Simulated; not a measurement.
## W2COF MXene bilayer (like faces together) in a perpendicular field

Wanted: the out-of-plane response of the W2COF MXene bilayer (like faces together). A positive field points along +c.

Main program and level: unnamed code; plane-wave DFT, LDA, built-in PAW.

Report form: the programs' logs are mostly left out.

## 1. Starting point

The cell holds 10 atoms: 2 F, 4 W, 2 C and 2 O. Cell: a = 3.125 Å, b = 3.125 Å, c = 54.802 Å, α = 90.0°, β = 90.0°, γ = 120.0°. Regions: layer 1: W2COF MXene, 5 atoms (1 F, 2 W, 1 C and 1 O); layer 2: W2COF MXene, 5 atoms (1 F, 2 W, 1 C and 1 O). Vacuum lies along c.

Structure file:

```cif
data_structure
_symmetry_space_group_name_H-M 'P 1'
_symmetry_Int_Tables_number 1
_cell_length_a 3.1254
_cell_length_b 3.1254
_cell_length_c 54.8020
_cell_angle_alpha 90.000
_cell_angle_beta 90.000
_cell_angle_gamma 120.000
_cell_volume 463.60
loop_
_atom_site_label
_atom_site_type_symbol
_atom_site_fract_x
_atom_site_fract_y
_atom_site_fract_z
_atom_site_occupancy
F1 F 0.33333 0.66667 0.39141 1
W2 W 0.66667 0.33333 0.40830 1
C3 C 0.00000 0.00000 0.43080 1
W4 W 0.33333 0.66667 0.45330 1
O5 O 0.66667 0.33333 0.47354 1
F6 F 0.66667 0.33333 0.60859 1
W7 W 0.00000 0.00000 0.59170 1
C8 C 0.33333 0.66667 0.56920 1
W9 W 0.66667 0.33333 0.54670 1
O10 O 0.00000 0.00000 0.52646 1
```

## 2. Relaxing the slab

The starting cell is a guess, so the in-plane lattice and the atoms are relaxed first, with the slab cut off from its images along the normal.

Input file input.yaml:

```yaml
crystal:
  lattice:
    - [3.125408, 0.0, 0.0]
    - [-1.562704, 2.7066827252, 0.0]
    - [0.0, 0.0, 54.8019865098]
  atoms:
    - { symbol: F, position: [0.3333333333, 0.6666666667, 0.391409169] }
    - { symbol: W, position: [0.6666666667, 0.3333333333, 0.4082989716], spin: 1.0 }
    - { symbol: C, position: [0.0, 0.0, 0.4308018553] }
    - { symbol: W, position: [0.3333333333, 0.6666666667, 0.453304739], spin: 1.0 }
    - { symbol: O, position: [0.6666666667, 0.3333333333, 0.4735411051] }
    - { symbol: F, position: [0.6666666667, 0.3333333333, 0.608590831] }
    - { symbol: W, position: [0.0, 0.0, 0.5917010284], spin: 1.0 }
    - { symbol: C, position: [0.3333333333, 0.6666666667, 0.5691981447] }
    - { symbol: W, position: [0.6666666667, 0.3333333333, 0.546695261], spin: 1.0 }
    - { symbol: O, position: [0.0, 0.0, 0.5264588949] }
  periodic: [true, true, false]
magnetization:
  spin_polarized: true
kpoints:
  mp_grid: { grid: [12, 12, 1] }
hamiltonian:
  xc: lda
scf:
  occupations: { method: fermi_dirac, width: 0.05 }
  convergence: { dr2_threshold: 1.0e-09 }
relax:
  f_tol: 0.004
  max_steps: 90
  cell: {}
output:
  write_potential: true
  write_density: true
  volumetric_format: npy
```

Run with:

```bash
$ dft run input.yaml --threads 4 --pin off --max-ram 12288MiB --backend cpu --events-out ev --progress --plain --runs-dir out
```

Run time: 5.2 min. Hardware: 4 threads of Intel Xeon Platinum 8375C at 2.90GHz (Ice Lake), shared host; peak memory 1.4 GiB.

Relaxation path:

```csv
step,energy less that of the first step (eV),largest force component (eV/Å),volume (Å³)
1,0.0000,8.0016,463.60
2,-3.5465,5.7595,457.41
3,-4.4695,3.0722,460.06
4,-4.7703,0.7274,465.18
5,-4.8207,0.2095,461.63
6,-4.8425,0.1158,459.85
7,-4.8421,0.1199,460.95
8,-4.8424,0.0050,461.76
9,-4.8424,0.0046,461.76
10,-4.8424,0.0012,461.73
11*,-4.8405,0.0014,461.73
```

Relaxation steps marked * repeat the geometry before them on a plane-wave basis chosen anew for their cell, so energy and pressure can jump there.

Forces are held to the 6 operations that the run works with; a distortion that breaks them can't arise in this run.

```
cell as run  before  after  change
      a (Å)   3.125  3.119  -0.2 %
      b (Å)   3.125  3.119  -0.2 %
```

The atoms that moved most (Å, along periodic axes as changes of fractional coordinates times the final cell, across vacuum about the mean position):

```csv
atom,dx,dy,dz,length
W2,0.000,0.000,0.744,0.744
W7,0.000,0.000,-0.744,0.744
C8,0.000,0.000,-0.395,0.395
C3,0.000,0.000,0.393,0.393
W9,0.000,0.000,-0.356,0.356
W4,0.000,0.000,0.353,0.353
O5,0.000,0.000,0.293,0.293
O10,0.000,0.000,-0.289,0.289
```

This step gave:

```yaml
energy_at_zero_smearing: -43701.9244 eV
```

The lattice constant a goes from 3.125 to 3.119 Å.

## 3. Single point, field 0, start network

A sawtooth potential applies the field, turning back in the middle of the vacuum. With the dipole correction the typed value is the field outside the slab. The induced dipole is small, so the SCF threshold is tight.

The cell differs from the one that the last finished run ended in (c 54.802 → 29.424 Å).

Input file input.yaml:

```yaml
crystal:
  lattice:
    - [3.1191038312, 0.0, 0.0]
    - [-1.5595519156, 2.7012231549, 0.0]
    - [0.0, 0.0, 29.4237431293]
  atoms:
    - { symbol: F, position: [0.3333333333, 0.6666666667, 0.3058754272] }
    - { symbol: W, position: [0.6666666667, 0.3333333333, 0.3544805047] }
    - { symbol: C, position: [0.0, 0.0, 0.3844700477] }
    - { symbol: W, position: [0.3333333333, 0.6666666667, 0.4250263204] }
    - { symbol: O, position: [0.6666666667, 0.3333333333, 0.4606546399] }
    - { symbol: F, position: [0.6666666667, 0.3333333333, 0.6941245728] }
    - { symbol: W, position: [0.0, 0.0, 0.6455083163] }
    - { symbol: C, position: [0.3333333333, 0.6666666667, 0.6154598056] }
    - { symbol: W, position: [0.6666666667, 0.3333333333, 0.5748670071] }
    - { symbol: O, position: [0.0, 0.0, 0.5394524919] }
kpoints:
  mp_grid: { grid: [18, 18, 1] }
  band_path:
    path: [[0, 0, 0], [0.5, 0, 0], [0.33333333, 0.33333333, 0], [0, 0, 0]]
    npoints: 16
hamiltonian:
  xc: lda
scf:
  occupations: { method: fermi_dirac, width: 0.02585 }
  convergence: { dr2_threshold: 1.0e-10 }
efield:
  axis: 3
  dipole_correction: true
  ramp_position: 0.97
  ramp_width: 0.06
  amplitude: 0
output:
  dos: { projected: true, e_range: [-6, 5] }
  bader: true
  write_potential: true
  write_density: true
  volumetric_format: npy
  elf: true
```

Wall time 54 s (4 threads); peak memory 1 GiB; 3.6 min of CPU time.

Numbers from this step:

| Property | Result |
| --- | --- |
| energy at zero smearing | -43701.9075 eV |
| work function, upper face | 5.116 eV |
| dipole along the normal | -1.75e-4 e·Å |

Running mean over a fixed 2.5 Å (it still follows the layers) of the planar mean; the ramp of the sawtooth is left out. Electron's electrostatic potential energy less the Fermi level against z:

z (Å), electron's electrostatic potential energy less the Fermi level (eV) and a bar from the least value:
```
        4        5.1 ##############################
        5        5.1 ##############################
        6        5.1 ##############################
        7        5.0 ##############################
        8        2.1 ##########################
        9       -4.2 #################
       10      -12.7 ######
       11      -15.9 #
       12      -16.0 #
       13      -11.8 #######
       14       -3.3 ###################
       15       -0.8 ######################
       16       -8.7 ###########
       17      -14.6 ###
       18      -16.8 
       19      -14.1 ####
       20       -8.3 ############
       21        0.1 #######################
       22        4.4 #############################
       23        5.1 ##############################
       24        5.1 ##############################
       25        5.1 ##############################
       26        5.1 ##############################
```

The density of states has structure finer than the step of the table below, so its rows give means over 0.25 eV, whole bins alone (the curve runs from -6 to 1.47 eV). Peaks (eV: height): -5.940: 16.7, -5.810: 11.6, -5.200: 18.0, -4.810: 9.33, -2.750: 11.0, -2.660: 16.7, 1.310: 18.3.

Density of states against energy, zero at the Fermi level; means over each step:

energy (eV), density of states (states/eV a cell) and a bar:
```
    -5.75        6.8 ################
    -5.50        5.1 ############
    -5.25        9.2 #####################
    -5.00        3.9 #########
    -4.75        7.4 #################
    -4.50        3.7 ########
    -4.25        2.6 ######
    -4.00        0.7 ##
    -3.75        0.9 ##
    -3.50        0.0 
    -3.25        0.0 
    -3.00        0.0 
    -2.75        9.0 #####################
    -2.50        5.3 ############
    -2.25        3.3 ########
    -2.00        2.9 #######
    -1.75        2.2 #####
    -1.50        2.2 #####
    -1.25        2.0 #####
    -1.00        1.5 ####
    -0.75        5.1 ############
    -0.50        2.8 ######
    -0.25        2.6 ######
     0.00        2.8 ######
     0.25        3.0 #######
     0.50        3.8 #########
     0.75        1.1 ##
     1.00        2.8 ######
     1.25       13.0 ##############################
```

Projected DOS per atom over height of the atomic layer and energy from the Fermi level. Layers: F W C W O O W C W F from below.

Values in states/eV, 22 rows by 10 columns, each cell a mean:
```
0.23 2.96 0.16 2.77 0.28 0.27 2.83 0.15 3.00 0.24
0.05 0.64 0.05 0.52 0.03 0.03 0.50 0.05 0.62 0.05
0.02 0.46 0.08 0.35 0.02 0.02 0.39 0.09 0.50 0.02
0.05 0.92 0.14 0.70 0.03 0.03 0.68 0.14 0.91 0.05
0.06 0.72 0.09 0.44 0.03 0.02 0.43 0.09 0.72 0.06
0.08 0.72 0.08 0.38 0.04 0.04 0.38 0.08 0.73 0.08
0.12 1.04 0.10 0.73 0.17 0.17 0.72 0.10 1.04 0.12
0.05 0.40 0.04 0.25 0.05 0.05 0.25 0.04 0.41 0.05
0.07 0.53 0.05 0.34 0.09 0.09 0.34 0.05 0.53 0.08
0.07 0.50 0.06 0.37 0.11 0.11 0.38 0.06 0.51 0.07
0.09 0.58 0.07 0.55 0.19 0.19 0.54 0.07 0.58 0.09
0.13 0.76 0.13 0.73 0.54 0.65 0.79 0.15 0.81 0.14
0.10 0.90 0.20 0.99 1.13 1.03 0.92 0.19 0.86 0.10
0.00 0.00 0.00 0.00 0.00 0.00 0.00 0.00 0.00 0.00
0.00 0.00 0.00 0.00 0.00 0.00 0.00 0.00 0.00 0.00
0.02 0.05 0.06 0.04 0.16 0.17 0.03 0.06 0.05 0.02
0.05 0.15 0.15 0.10 0.35 0.36 0.10 0.15 0.14 0.05
0.13 0.31 0.37 0.22 0.80 0.84 0.20 0.39 0.32 0.13
0.31 0.42 0.70 0.26 1.38 1.59 0.30 0.74 0.44 0.33
0.30 0.42 0.65 0.63 1.82 1.69 0.56 0.57 0.37 0.29
0.21 0.29 0.53 0.44 1.05 0.89 0.46 0.58 0.27 0.19
1.07 0.65 1.24 0.68 0.72 0.68 0.70 1.15 0.67 1.07
```
Columns: height of the atomic layer (Å) from 9 to 20.4 (not evenly spaced); rows upwards: energy from the Fermi level (eV) from -5.96 to 1.42.

The electronic bands at the labelled points (eV, zero at the Fermi level):

```csv
point,band 43,band 44,band 45,band 46,band 47,band 48,band 49,band 50
Γ,-2.73,-2.73,-0.68,-0.62,0.65,0.74,1.14,1.14
halfway,-1.50,-1.49,-0.82,-0.78,1.10,1.15,1.42,1.48
M,0.24,0.24,0.52,0.54,1.11,1.12,1.78,1.81
halfway,-0.61,-0.61,-0.12,-0.07,1.30,1.32,1.83,1.87
K,-1.49,-1.49,-1.00,-0.99,0.98,1.00,2.29,2.29
halfway,-2.21,-2.12,-0.10,-0.09,1.27,1.28,1.39,1.44
Γ,-2.73,-2.73,-0.68,-0.62,0.65,0.74,1.14,1.14
```

ELF in the ca plane at fractional y = 0.333, with atoms of W and O and F within 0.2 Å of it. It is the smooth field of the valence electrons, not physical close to the nuclei.

Ten even steps from '0' (0.00) to '9' (0.86), each cell a mean:
```
43125886201223653343212688531000000000000000
32258799500137667332115889852000000000000000
22268479710158237422126868962000000000000000
32148899500137776333115889851000000000000000
43224775101223553343211577520000000000000000
42332221013552124653331111100000000000000000
42342100015664225654442000000000000000000000
52222231003542223553321122100000000000000000
```
Columns run along c (16.0 Å, from fractional 0.40 to 0.94 of the cell), rows up along a (3.1 Å). Atoms in or near the plane, at fractional coordinates: O at (0.46, 0.67), F at (0.69, 0.67), W at (0.57, 0.67).

Valence density in the ca plane at fractional y = 0.333, with atoms of W and O and F within 0.2 Å of it. It is the smooth field of the valence electrons, not physical close to the nuclei.

Ten steps, logarithmic in the rise over the least value, from '0' (0 e/Å³) to '9' (11 e/Å³), each cell a mean:
```
00000000001124665433334543101124665433332344
00000000000136887532236776310136887532223688
00000000000137888632236887310147888632223799
00000000000136787532235775210136887532223588
00000000001123565433334443101124565433332344
00000000012222233444443221001233333344443211
00000000012322233444453210001333223344553210
00000000012222334433443221001233333344443221
```
Columns run along c (16.0 Å, from fractional 0.17 to 0.71 of the cell), rows up along a (3.1 Å). Atoms in or near the plane, at fractional coordinates: W at (0.35, 0.67), O at (0.46, 0.67), F at (0.69, 0.67), W at (0.57, 0.67).

Electrostatic potential energy in the ca plane at fractional y = 0.333, with atoms of W and O and F within 0.2 Å of it. With pseudopotentials it is smooth inside the atoms' cores, unlike the true potential.

Ten even steps from '0' (-57 eV) to '9' (10 eV), each cell a mean:
```
86435788888789999985335888888889999999999999
73001589985238999861002689888424999999999999
61000489983026999850001589997313899999999999
73001588886348999862002688888535999999999999
86445788888899999986446888888889999999999999
98888887667899999998888887678899999999999999
99888886557899999999888876567899999999999999
98878887678899999998778887678899999999999999
```
Columns run along c (16.0 Å, from fractional 0.32 to 0.87 of the cell; values clipped at the 3rd and 97th percentile), rows up along a (3.1 Å). Atoms in or near the plane, at fractional coordinates: W at (0.35, 0.67), O at (0.46, 0.67), F at (0.69, 0.67), W at (0.57, 0.67).

The work function of the upper face is 5.12 eV.

## 4. Atoms held, field 0.1 V/Å

input.yaml: that of step 3 with these lines changed.

```diff
@@ -29,8 +29,6 @@
   dipole_correction: true
-  ramp_position: 0.97
-  ramp_width: 0.06
-  amplitude: 0
+  ramp_position: 0.9412
+  ramp_width: 0.1176
+  amplitude: 0.1
 output:
-  dos: { projected: true, e_range: [-6, 5] }
-  bader: true
   write_potential: true
@@ -38,2 +36 @@
   volumetric_format: npy
-  elf: true
```

It took 21 s on 4 threads; peak memory 0.97 GiB; 82 s of CPU time.

The dipole is 0.0546 e·Å.

## 5. Single point, field -0.1 V/Å

input.yaml: that of step 4 with these lines changed.

```diff
@@ -31,3 +31,3 @@
   ramp_width: 0.1176
-  amplitude: 0.1
+  amplitude: -0.1
 output:
```

Elapsed: 21 s, on 4 threads; peak memory 0.94 GiB.

The dipole is -0.0549 e·Å.

## 6. Single point, field 0.5 V/Å

input.yaml: that of step 5 with these lines changed.

```diff
@@ -29,5 +29,5 @@
   dipole_correction: true
-  ramp_position: 0.9412
-  ramp_width: 0.1176
-  amplitude: -0.1
+  ramp_position: 0.8857
+  ramp_width: 0.2286
+  amplitude: 0.5
 output:
```

Run time: 21 s. Hardware: 4 threads; peak memory 0.96 GiB.

The dipole is 0.274 e·Å.

## 7. Atoms held, field -0.3 V/Å

input.yaml: that of step 6 with these lines changed.

```diff
@@ -29,6 +29,8 @@
   dipole_correction: true
-  ramp_position: 0.8857
-  ramp_width: 0.2286
-  amplitude: 0.5
+  ramp_position: 0.9388
+  ramp_width: 0.1225
+  amplitude: -0.3
 output:
+  dos: { projected: true, e_range: [-6, 5] }
+  bader: true
   write_potential: true
@@ -36 +38,2 @@
   volumetric_format: npy
+  elf: true
```

The job ended after 55 s (4 threads; peak memory 1 GiB; 3.6 min of CPU time).

The dipole is -0.164 e·Å.

## 8. Response, atoms held

This step: plane-wave DFT, LDA, built-in PAW; response to a field along the normal, atoms held.

The dipoles give the slope, and the difference of two potentials shows where the field is screened.

Numbers from this step:

* equivalent conductor thickness p/(ε₀AE): 11.76 Å
* distance between the outer atoms: 11.42 Å

Table of dipole of the cell by applied field:

```csv
applied field (V/Å),dipole of the cell (e·Å)
-0.300,-0.164
-0.100,-0.0549
0.000,-1.7e-4
0.100,0.0546
0.500,0.274
```

Local field over the applied field, running mean. From the potentials at -0.1 and 0.1 V/Å; running mean over 2.5 Å. The local field over applied field by z:

| z (Å) | local field over applied field |
| --- | --- |
| 4.5 | 1.000 |
| 5.0 | 1.000 |
| 5.5 | 0.999 |
| 6.0 | 0.996 |
| 6.5 | 0.985 |
| 7.0 | 0.948 |
| 7.5 | 0.864 |
| 8.0 | 0.740 |
| 8.5 | 0.593 |
| 9.0 | 0.439 |
| 9.5 | 0.288 |
| 10.0 | 0.170 |
| 10.5 | 0.0898 |
| 11.0 | 0.0387 |
| 11.5 | 0.00331 |
| 12.0 | -0.00999 |
| 12.5 | -0.00765 |
| 13.0 | 8.2e-5 |
| 13.5 | 0.00545 |
| 14.0 | 0.00996 |
| 14.5 | 0.0133 |
| 15.0 | 0.0131 |
| 15.5 | 0.00925 |
| 16.0 | 0.00481 |
| 16.5 | -9.8e-4 |
| 17.0 | -0.00858 |
| 17.5 | -0.00955 |
| 18.0 | 0.00741 |
| 18.5 | 0.0452 |
| 19.0 | 0.0994 |
| 19.5 | 0.186 |
| 20.0 | 0.309 |
| 20.5 | 0.463 |
| 21.0 | 0.616 |
| 21.5 | 0.761 |
| 22.0 | 0.880 |
| 22.5 | 0.957 |
| 23.0 | 0.987 |
| 23.5 | 0.997 |
| 24.0 | 0.999 |
| 24.5 | 1.000 |
| 25.0 | 1.000 |

The induced electron density oscillates, so the rows of the table below give means over windows of 0.5 Å about each position, cut where the curve ends. Its maxima inside the range that stand out by 2 % of the span (Å: e/Å³ per V/Å): 8.39: 0.00330, 9.12: 0.00216, 10.30: 0.00149, 12.51: 1.5e-4, 16.18: 1.5e-4, 17.65: 3.2e-4, 19.86: -4.3e-4, 20.60: -0.00143. Its minima: 8.83: 0.00143, 9.56: 4.3e-4, 11.77: -3.2e-4, 13.24: -1.5e-4, 16.92: -1.5e-4, 19.13: -0.00148, 20.30: -0.00216, 21.04: -0.00330.

Electrons, planar mean, per unit field. The induced electron density by z; means over each step:

| z (Å) | induced electron density (e/Å³ per V/Å) |
| --- | --- |
| 4.5 | 3.2e-7 |
| 5.0 | 1.1e-6 |
| 5.5 | 4.2e-6 |
| 6.0 | 1.6e-5 |
| 6.5 | 5.9e-5 |
| 7.0 | 2.2e-4 |
| 7.5 | 7.7e-4 |
| 8.0 | 0.00210 |
| 8.5 | 0.00283 |
| 9.0 | 0.00179 |
| 9.5 | 8.5e-4 |
| 10.0 | 0.00108 |
| 10.5 | 0.00118 |
| 11.0 | 4.4e-4 |
| 11.5 | -1.1e-4 |
| 12.0 | -2.0e-4 |
| 12.5 | 9.1e-5 |
| 13.0 | -5.9e-5 |
| 13.5 | -9.8e-5 |
| 14.0 | -1.2e-4 |
| 14.5 | -4.9e-5 |
| 15.0 | 6.5e-5 |
| 15.5 | 1.1e-4 |
| 16.0 | 1.1e-4 |
| 16.5 | 2.5e-5 |
| 17.0 | -7.3e-5 |
| 17.5 | 2.4e-4 |
| 18.0 | 2.4e-5 |
| 18.5 | -5.3e-4 |
| 19.0 | -0.00127 |
| 19.5 | -9.7e-4 |
| 20.0 | -0.00105 |
| 20.5 | -0.00179 |
| 21.0 | -0.00296 |
| 21.5 | -0.00186 |
| 22.0 | -6.4e-4 |
| 22.5 | -1.8e-4 |
| 23.0 | -4.9e-5 |
| 23.5 | -1.3e-5 |
| 24.0 | -3.5e-6 |
| 24.5 | -9.4e-7 |
| 25.0 | -2.6e-7 |

By hand: between -0.1 and 0.1 V/Å the dipole changes by 0.1095 e·Å, a slope of 0.5475 e·Å²/V. A perfect conductor of thickness t has p = ε₀AEt, so t = 180.95 × 0.5475 / 8.425 = 11.76 Å (e/ε₀ = 180.95 V·Å, A in Å²).

The induced dipole is that of a conductor 11.76 Å thick.

## 9. Field on, atoms free, field 0.1 V/Å

This step: plane-wave DFT, LDA, built-in PAW.

Now the atoms may follow the field. A weak field makes forces of meV/Å to tens of meV/Å, so the force tolerance is set well below the usual one.

input.yaml: that of step 7 with these lines changed.

```diff
@@ -17,6 +17,3 @@
 kpoints:
-  mp_grid: { grid: [18, 18, 1] }
-  band_path:
-    path: [[0, 0, 0], [0.5, 0, 0], [0.33333333, 0.33333333, 0], [0, 0, 0]]
-    npoints: 16
+  mp_grid: { grid: [12, 12, 1] }
 hamiltonian:
@@ -29,8 +26,9 @@
   dipole_correction: true
-  ramp_position: 0.9388
-  ramp_width: 0.1225
-  amplitude: -0.3
+  ramp_position: 0.9412
+  ramp_width: 0.1176
+  amplitude: 0.1
+relax:
+  f_tol: 0.001
+  max_steps: 60
 output:
-  dos: { projected: true, e_range: [-6, 5] }
-  bader: true
   write_potential: true
@@ -38,2 +36 @@
   volumetric_format: npy
-  elf: true
```

Run time: 22 s. Hardware: 4 threads; peak memory 0.74 GiB; 83 s of CPU time.

Hardly anything moved in the relaxation; the energy changed by under 0.2 meV an atom.

This step gave:

```yaml
energy_at_zero_smearing: -43701.9253 eV
dipole_along_the_normal: 0.05716 e·Å
```

The relaxation took 5 steps and lowered the energy by 1.5e-4 eV; the largest force on the free atoms ends at 4.3e-4 eV/Å.

The dipole is 0.0572 e·Å.

## 10. Field on, atoms free, field -0.1 V/Å

The opposite sign, again from the field-free geometry; the difference of the two cancels what relaxes without a field.

input.yaml: that of step 9 with these lines changed.

```diff
@@ -28,3 +28,3 @@
   ramp_width: 0.1176
-  amplitude: 0.1
+  amplitude: -0.1
 relax:
```

Wall time 22 s (4 threads); peak memory 0.73 GiB; 85 s of CPU time.

Hardly anything moved in the relaxation; the energy changed by under 0.2 meV an atom.

Numbers from this step:

```yaml
dipole_along_the_normal: -0.05786 e·Å
```

The relaxation took 5 steps and lowered the energy by 1.6e-4 eV; the largest force on the free atoms ends at 8.8e-5 eV/Å.

The dipole is -0.0579 e·Å.

(Continued in part 2 of 2.)

[Logs are printed without paths, hosts, clocks, repeated set-up lines and the standing remarks that a program may print on its own settings, such as how far it seeks lower states.]

[Hosts, paths, dates, database ids (printed as entryN), source tags and the programs' standing remarks are cut or masked in the printed files.]

[Maps of the electrostatic potential energy from the program leave out the sawtooth potential of an applied field or a dipole correction, so their vacuum need not be flat; planar profiles and work functions include it.]

[The density of states shown here was stored with 400 of the rows of the run's finer table, so its peaks can read low, often by over a quarter, or be missed, and its means over a window can be off by a tenth or more.]
